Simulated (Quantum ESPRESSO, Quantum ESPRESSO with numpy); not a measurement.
## TiO2 (invented, CdI2 type): Seebeck coefficient, 900 K against p-type doping, fitted and tested on a withheld row

System: TiO2 (invented, CdI2 type), 1 Ti and 2 O in the cell, space group P-3m1. Cell as run: a = 2.991, b = 2.991, c = 5.497 Å, angles 90.0, 90.0, 120.0°, 3 atoms. From the study “Carriers in TiO2 (invented, CdI2 type)”.

Method: DFT PBE, scalar-relativistic, plane waves, GBRV ultrasoft pseudopotentials (Quantum ESPRESSO 7.5). Settings shared by all rows: cutoff 45 Ry. Semilocal functionals usually give gaps that are too small, and light masses that are too light along with them. The structure was built on a prototype and is not known to exist; its stability against other structures was not tested.

Mean of the diagonal.

Computed values, one withheld:

| p-type doping (cm⁻³) | Seebeck coefficient, 900 K (μV/K) |
| --- | --- |
| 1.000e17 | ? |
| 1.000e18 | 877.2 |
| 3.000e18 | 782.5 |
| 1.000e19 | 678.8 |
| 3.000e19 | 584.1 |
| 1.000e20 | 480.3 |
| 3.000e20 | 385.5 |
| 1.000e21 | 281.4 |

Choose a law, fit it, and give the withheld Seebeck coefficient, 900 K (p-type doping = 1.000e17 cm⁻³).

**Law.** For a non-degenerate semiconductor the Seebeck coefficient moves by (k/e) ln 10 = 198 μV/K for each decade of carriers, a straight line in log10 n. Only rows with |S| over 200 μV/K (a picked bound, near the onset of degeneracy) and past any maximum of |S| are used. In symbols, S = c0 + c1 log10 n, with Seebeck coefficient, 900 K in μV/K.

**Fit.** Least squares on 7 rows: the means are 19.4901 for log10 n and 581.4 for the value; the sums about the means are Sxx = 7.00091 and Sxy = -1390.13. So c1 = Sxy/Sxx = -198.565 and c0 = 581.4 − c1 × 19.4901 = 4451.45.

| p-type doping (cm⁻³) | log10 n | computed | fit | computed − fit |
| --- | --- | --- | --- | --- |
| 1.000e18 | 18 | 877.2 | 877.28 | -0.08 |
| 3.000e18 | 18.477 | 782.5 | 782.56 | -0.06 |
| 1.000e19 | 19 | 678.8 | 678.71 | 0.09 |
| 3.000e19 | 19.477 | 584.1 | 584.00 | 0.10 |
| 1.000e20 | 20 | 480.3 | 480.15 | 0.15 |
| 3.000e20 | 20.477 | 385.5 | 385.43 | 0.07 |
| 1.000e21 | 21 | 281.4 | 281.59 | -0.19 |

The slope is -199 μV/K a decade, 100 % of the non-degenerate 198.

**Prediction.** At p-type doping = 1.000e17 cm⁻³, log10 n = 17, so the law predicts 1075.84 μV/K. The computed value is 1075.6 μV/K, 0.24 below the prediction (under 0.1 % of it). The row lies beyond the fitted rows, so this is an extrapolation. The miss is 2.2 times the rms residual of the fit, 0.11.

Wall times in the study that this comes from, which may hold more runs than are used here (Quantum ESPRESSO's pw.x, PBE, TiO2, 3 atoms, cutoff 45 Ry), all on 4 MPI ranks of Intel Xeon Platinum 8488C (Sapphire Rapids), shared host:

| run | k-mesh | dense mesh | runs | wall time |
| --- | --- | --- | --- | --- |
| SCF | 9×9×4 | – | 1 | 4.8 s |
| cell relaxation | 9×9×6 | – | 1 | 100 s |
| SCF | 9×9×6 | – | 1 | 11 s |
| states at fixed density | 18×18×8 | 18×18×8 | 1 | 10 s |
| bands at fixed density | – | – | 4 | 2.2 to 9.8 s each |

Each time is that of one step. Some steps read the files of earlier runs, which need not all be listed here.

[Hosts, paths, dates, database ids (printed as entryN), source tags and the programs' standing remarks are cut or masked in the printed files.]
